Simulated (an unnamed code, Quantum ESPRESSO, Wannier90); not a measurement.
# Ballistic channels from Wannier functions: zigzag K chain, bond 4.10 Å, width 0.8 Å, part 2 of 5

Aim: a Wannier model and the conductance steps that follow from it, for this wire: zigzag K chain, bond 4.10 Å, width 0.8 Å.

Quantum ESPRESSO 7.5 and Wannier90 3.1.0; plane-wave DFT, PBE, PseudoDojo norm-conserving pseudopotentials; cross-check by the unnamed code with PAW datasets.

So far. Step 2 (Self-consistent run): The run needed 8 iterations to bring the estimated error under 1e-07 Ry; the largest force on any atom, held or free, is 0.04 eV/Å.

## (4) Neighbour list from wannier90 -pp

Level of this step: maximally localised Wannier functions and ballistic conductance; plane-wave DFT, PBE, PseudoDojo norm-conserving pseudopotentials (Wannier90).

The .win file sets projections and windows: states in the frozen window are kept exactly, the outer window gives room to disentangle.

Contents of wan.win:

```
num_wann = 2
num_bands = 17
num_iter = 200
num_print_cycles = 20
conv_tol = 1e-8
conv_window = 5
guiding_centres = true
dis_num_iter = 1500
dis_conv_tol = 1e-8
dis_win_min = -12.4939
dis_win_max = 7.5061
dis_froz_max = 0.0061
search_shells = 120
fermi_energy = -1.4939

transport = true
transport_mode = bulk
one_dim_axis = z
dist_cutoff = 24.03
dist_cutoff_mode = one_dim
tran_win_min = -4.0
tran_win_max = 2.0
tran_energy_step = 0.02

bands_plot = true
bands_num_points = 96
begin kpoint_path
G 0.0 0.0 0.0 Z 0.0 0.0 0.5
end kpoint_path

begin projections
K:s
end projections

begin unit_cell_cart
ang
  9.0000000000 0.0000000000 0.0000000000
  0.0000000000 8.0000000000 0.0000000000
  0.0000000000 0.0000000000 8.0423877052
end unit_cell_cart

begin atoms_frac
  K  -0.0444444444 0.0000000000 0.0000000000
  K  0.0444444444 0.0000000000 0.5000000000
end atoms_frac

mp_grid = 1 1 6
begin kpoints
  0.0 0.0 0.0000000000
  0.0 0.0 0.1666666667
  0.0 0.0 0.3333333333
  0.0 0.0 0.5000000000
  0.0 0.0 0.6666666667
  0.0 0.0 0.8333333333
end kpoints
```

Started as:

```
OMP_NUM_THREADS=1 wannier90.x -pp wan > wan.pp.log
```

Log:

```text
+---------------------------------------------------+
             |                                                   |
             |                   WANNIER90                       |
             |                                                   |
             +---------------------------------------------------+
             |                                                   |
             |        Welcome to the Maximally-Localized         |
             |        Generalized Wannier Functions code         |
             |                             |
             |                                                   |
             |                                                   |
             |  Wannier90 Developer Group:                       |
             |    Giovanni Pizzi    (EPFL)                       |
             |    Valerio Vitale    (Cambridge)                  |
             |    David Vanderbilt  (Rutgers University)         |
             |    Nicola Marzari    (EPFL)                       |
             |    Ivo Souza         (Universidad del Pais Vasco) |
             |    Arash A. Mostofi  (Imperial College London)    |
             |    Jonathan R. Yates (University of Oxford)       |
             |                                                   |
             |  For the full list of Wannier90 3.x authors,      |
             |  please check the code documentation and the      |
             |  README on the GitHub page of the code            |
             |                                                   |
             |                                                   |
             |  Please cite                                      |
             |                                                   |
             |  [ref] "Wannier90 as a community code:            |
             |        new features and applications",            |
             |        G. Pizzi et al., J. Phys. Cond. Matt. 32,  |
             |        165902 (2020).                             |
             |            |
             |                                                   |
             |  in any publications arising from the use of      |
             |  this code. For the method please cite            |
             |                                                   |
             |  [ref] "Maximally Localized Generalised Wannier   |
             |         Functions for Composite Energy Bands"     |
             |         N. Marzari and D. Vanderbilt              |
             |         Phys. Rev. B 56 12847 (1997)              |
             |                                                   |
             |  [ref] "Maximally Localized Wannier Functions     |
             |         for Entangled Energy Bands"               |
             |         I. Souza, N. Marzari and D. Vanderbilt    |
             |         Phys. Rev. B 65 035109 (2001)             |
             |                                                   |
             |                                                   |
             | Copyright (c) 1996-2020                           |
             |        The Wannier90 Developer Group and          |
             |        individual contributors                    |
             |                                                   |
             |      Release: 3.1.0        5th March    2020      |
             |                                                   |
             | This program is free software; you can            |
             | redistribute it and/or modify it under the terms  |
             | of the GNU General Public License as published by |
             | the Free Software Foundation; either version 2 of |
             | the License, or (at your option) any later version|
             |                                                   |
             | This program is distributed in the hope that it   |
             | will be useful, but WITHOUT ANY WARRANTY; without |
             | even the implied warranty of MERCHANTABILITY or   |
             | FITNESS FOR A PARTICULAR PURPOSE. See the GNU     |
             | General Public License for more details.          |
             |                                                   |
             | You should have received a copy of the GNU General|
             | Public License along with this program; if not,   |
             | write to the Free Software Foundation, Inc.,      |
             | 675 Mass Ave, Cambridge, MA 02139, USA.           |
             |                                                   |
             +---------------------------------------------------+
[date or host left out]
             +---------------------------------------------------+

 ******************************************************************************
 * -> Using CODATA 2006 constant values                                       *
 *    (                      *
 * -> Using Bohr value from CODATA                                            *
 ******************************************************************************

 Running in serial (with parallel executable)

                                    ------
                                    SYSTEM
                                    ------

                              Lattice Vectors (Ang)
                    a_1     9.000000   0.000000   0.000000
                    a_2     0.000000   8.000000   0.000000
                    a_3     0.000000   0.000000   8.042388

                   Unit Cell Volume:     579.05191  (Ang^3)

                        Reciprocal-Space Vectors (Ang^-1)
                    b_1     0.698132   0.000000   0.000000
                    b_2     0.000000   0.785398   0.000000
                    b_3     0.000000   0.000000   0.781259

 *----------------------------------------------------------------------------*
 |   Site       Fractional Coordinate          Cartesian Coordinate (Ang)     |
 +----------------------------------------------------------------------------+
 | K    1  -0.04444   0.00000   0.00000   |   -0.40000   0.00000   0.00000    |
 | K    2   0.04444   0.00000   0.50000   |    0.40000   0.00000   4.02119    |
 *----------------------------------------------------------------------------*
                                ------------
                                K-POINT GRID
                                ------------

             Grid size =  1 x  1 x  6      Total points =    6

 *---------------------------------- MAIN ------------------------------------*
 |  Number of Wannier Functions               :                 2             |
[...]
|  Iterations before starting guiding centres:                 0             |
 |  Iterations between using guiding centres  :                 1             |
 *----------------------------------------------------------------------------*
 *------------------------------- DISENTANGLE --------------------------------*
 |  Using band disentanglement                :                 T             |
 |  Total number of iterations                :              1500             |
 |  Mixing ratio                              :             0.500             |
 |  Convergence tolerence                     :         1.000E-08             |
 |  Convergence window                        :                 3             |
 *----------------------------------------------------------------------------*
 *-------------------------------- PLOTTING ----------------------------------*
 |  Plotting interpolated bandstructure       :                 T             |
 |   Number of K-path sections                :                 1             |
 |   Divisions along first K-path section     :                96             |
 |   Output format                            :           gnuplot             |
 |   Output mode                              :               s-k             |
 *----------------------------------------------------------------------------*
 |   K-space path sections:                                                   |
 |    From: G       0.000  0.000  0.000     To: Z       0.000  0.000  0.500   |
 *----------------------------------------------------------------------------*
 *------------------------------- TRANSPORT ----------------------------------*
 |  Transport mode                            :              bulk             |
 |   Hamiltonian from external files          :                 F             |
 |   System extended in                       :                 z             |
 |   Centre of the unit cell to which WF are translated (fract. coords):      |
 |                                       0.000000,    0.000000,    0.000000   |
 |  Fermi energy (eV)                         :            -1.494             |
 *----------------------------------------------------------------------------*

 *---------------------------------- K-MESH ----------------------------------*
 +----------------------------------------------------------------------------+
 |                    Distance to Nearest-Neighbour Shells                    |
 |                    ------------------------------------                    |
 |          Shell             Distance (Ang^-1)          Multiplicity         |
 |          -----             -----------------          ------------         |
 |             1                   0.130210                      2            |
 |             2                   0.260420                      2            |
 |             3                   0.390629                      2            |
 |             4                   0.520839                      2            |
 |             5                   0.651049                      2            |
 |             6                   0.698132                      2            |
 |             7                   0.710171                      4            |
 |             8                   0.745122                      4            |
 |             9                   0.781259                      2            |
 |            10                   0.785398                      2            |
 |            11                   0.796119                      4            |
 |            12                   0.799987                      4            |
 |            13                   0.827447                      4            |
 |            14                   0.871012                      4            |
 |            15                   0.877178                      4            |
 |            16                   0.911468                      2            |
[...]
|           113                   2.110523                      4            |
 |           114                   2.117728                      8            |
 |           115                   2.125772                      4            |
 |           116                   2.130512                      4            |
 |           117                   2.137649                      8            |
 |           118                   2.148932                      8            |
 |           119                   2.156443                      8            |
 |           120                   2.158185                      4            |
 +----------------------------------------------------------------------------+
 | The b-vectors are chosen automatically                                     |
 | SVD found small singular value, Rejecting this shell and trying the next   |
 | SVD found small singular value, Rejecting this shell and trying the next   |
 | The following shells are used:   1,  6, 10                                 |
 +----------------------------------------------------------------------------+
 |                        Shell   # Nearest-Neighbours                        |
 |                        -----   --------------------                        |
 |                          1               2                                 |
 |                          6               2                                 |
 |                         10               2                                 |
 +----------------------------------------------------------------------------+
 | Completeness relation is fully satisfied [Eq. (B1), PRB 56, 12847 (1997)]  |
 +----------------------------------------------------------------------------+
 |                  b_k Vectors (Ang^-1) and Weights (Ang^2)                  |
 |                  ----------------------------------------                  |
 |            No.         b_k(x)      b_k(y)      b_k(z)        w_b           |
 |            ---        --------------------------------     --------        |
 |             1         0.000000    0.000000    0.130210    29.490544        |
 |             2         0.000000    0.000000   -0.130210    29.490544        |
 |             3         0.698132    0.000000    0.000000     1.025877        |
 |             4        -0.698132    0.000000    0.000000     1.025877        |
 |             5         0.000000    0.785398    0.000000     0.810569        |
 |             6         0.000000   -0.785398    0.000000     0.810569        |
 +----------------------------------------------------------------------------+
 |                           b_k Directions (Ang^-1)                          |
 |                           -----------------------                          |
 |            No.           x           y           z                         |
 |            ---        --------------------------------                     |
 |             1         0.000000    0.000000    0.130210                     |
 |             2         0.698132    0.000000    0.000000                     |
 |             3         0.000000    0.785398    0.000000                     |
 +----------------------------------------------------------------------------+

 *============================================================================*

 Starting a new Wannier90 calculation ...

 Exiting... wan.nnkp written.
```

## (5) Overlaps and projections

pw2wannier90.x computes the overlaps between neighbouring k-points and the projections.

Contents of wan.p2w.in:

```
&inputpp
  prefix = 'nscf'
  outdir = './out'
  seedname = 'wan'
  write_mmn = .true.
  write_amn = .true.
  write_unk = .false.
/
```

Started as:

```
OMP_NUM_THREADS=1 mpirun -n 4 pw2wannier90.x -in wan.p2w.in > wan.p2w.out
```

Log:

```text
[banner, memory and clock lines left out]
Program PW2WANNIER v.7.5 starts

          URL

     Reading nscf_save data

     ./out/nscf.save/

     IMPORTANT: XC functional enforced from input :
     Exchange-correlation= PBE
                           (   1   4   3   4   0   0   0)
     Any further DFT definition will be discarded
     Please, verify this is what you really want

     Reading collected, re-writing distributed wavefunctions

      Spin CASE ( default = unpolarized )

  Wannier mode is: standalone

  -----------------
  *** Reading nnkp
  -----------------

  Checking info from wannier.nnkp file

  - Real lattice is ok
  - Reciprocal lattice is ok
  - K-points are ok
  - Number of wannier functions is ok (  2)
  - All guiding functions are given

  Projections:
   -0.044440    0.000000    0.000000  0  1  1    1.000000
    0.044440    0.000000    0.446799  0  1  1    1.000000

  Reading data about k-point neighbours

  All neighbours are found

  Opening pp-files

  *** Compute  A projections

  Number of local k points =        6
       1       2       3       4       5       6
  AMN calculated

  ---------------
  *** Compute  M
  ---------------

  Number of local k points =        6
       1       2       3       4       5       6
  MMN calculated

  *** Orbital terms are not computed

  *** SHC terms are not computed

  ----------------
  *** Write bands
  ----------------

  *** Plot info is not printed

  *** Parity info is not printed

  ------------
  *** Stop pp
  ------------

     Internal routines:
```

(Continued in part 3 of 5.)

[Logs are printed without paths, hosts, clocks, repeated set-up lines and the standing remarks that a program may print on its own settings, such as how far it seeks lower states.]

[Hosts, paths, dates, database ids (printed as entryN), source tags and the programs' standing remarks are cut or masked in the printed files.]

[Maps of the electrostatic potential energy from the unnamed code leave out the sawtooth potential of an applied field or a dipole correction, so their vacuum need not be flat; planar profiles and work functions include it.]
